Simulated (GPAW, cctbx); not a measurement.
# What do these deviations say about the bonding?

(BaO)2(NaCl)2, P4/nmm (no. 129, origin choice 1), a = 3.9463 Å, b = 3.9463 Å, c = 11.6515 Å, α = 90.00°, β = 90.00°, γ = 90.00°.

```csv
atom,mult.,x,y,z
Ba1,2,1/2,0,0.8832
Cl1,2,0,1/2,0.3867
Na1,2,1/2,0,0.3564
O1,2,0,1/2,0.8854
```

The cell is a (BaO)2(NaCl)2 superlattice along [001] of the rock-salt type, started at the mean lattice constant and relaxed freely, with no substrate.

Absolute values of the static structure factors of the conventional cell from DFT (PBE, GPAW) against free spherical atoms, in electrons:

```csv
hkl,d (Å),free atoms,crystal
001,11.652,54.75,55.06
002,5.826,12.60,12.84
003,3.884,33.44,34.01
101,3.738,60.67,60.51
102,3.267,72.90,71.76
004,2.913,142.87,144.21
110,2.791,146.27,147.48
103,2.768,78.26,77.85
111,2.714,47.05,47.52
112,2.517,10.32,10.34
```

**Question.** Which way does charge move, and which reflections show it best?

Project each element's phase sum on the total phase. |F| rises if density moves to atoms that scatter in phase and falls if it moves to atoms that scatter against it; the rule is for low angles, since changes of shape take over beyond. Where all elements are in phase the terms compete, and the compactness of the donor's and the acceptor's density matters too.

| hkl | Ba in phase | Cl in phase | Na in phase | O in phase | change (e) | (%) |
| --- | --- | --- | --- | --- | --- | --- |
| 001 | +1.5 | -1.5 | -1.2 | +1.5 | +0.31 | +0.6 |
| 002 | +0.2 | +0.3 | -0.5 | +0.3 | +0.24 | +1.9 |
| 003 | +1.2 | -1.1 | -1.8 | +1.1 | +0.57 | +1.7 |
| 101 | +1.3 | +1.3 | -1.6 | -1.3 | -0.16 | -0.3 |
| 102 | +2.0 | -2.0 | +1.9 | -2.0 | -1.15 | -1.6 |
| 004 | +2.0 | +1.9 | +1.8 | +1.9 | +1.34 | +0.9 |
| 110 | +2.0 | +2.0 | +2.0 | +2.0 | +1.21 | +0.8 |
| 103 | +1.6 | +1.7 | -0.8 | -1.7 | -0.41 | -0.5 |

Low-angle reflections that set elements apart and change by more than 0.05 e: 001, 002, 003, 101, 102 and 103. The signs fit a gain of density on Cl and O and a loss on Ba and Na. The best witness is 002, +1.9 %, where O enters with +0.3. The real-space density agrees: Voronoi charges Ba +0.27, Cl -0.20, Na +0.35, O -0.42 e. The shortest bond, Ba–O, has Δρ = +0.01 e/Å³ at its midpoint, which with the charge transfer marks a mainly ionic contact.

Run times and hardware (BaNaClO), on shared hosts:

| program | run | level | atoms | k-mesh | cutoff | hardware | wall time |
| --- | --- | --- | --- | --- | --- | --- | --- |
| GPAW | relaxation | PBE | 8 | 6×6×2 | 900 eV | 4 MPI ranks of Arm Neoverse V2 | 10 min |
| GPAW | SCF and density | PBE | 8 | 7×7×2 | 550 eV | 4 MPI ranks of Arm Neoverse V2 | 23 s |
| cctbx | structure factors | – | – | – | – | 1 thread of Arm Neoverse V2 | 0.22 s |

Each time is that of one step. Some steps read the files of earlier runs, which need not all be listed here.

[Outputs are excerpts: Python notices, other lines and further rows are left out; steps that failed or that the build refused (PBEsol, TPSS) are not shown.]

[Logs are printed without paths, hosts, clocks, repeated set-up lines and the standing remarks that a program may print on its own settings, such as how far it seeks lower states.]
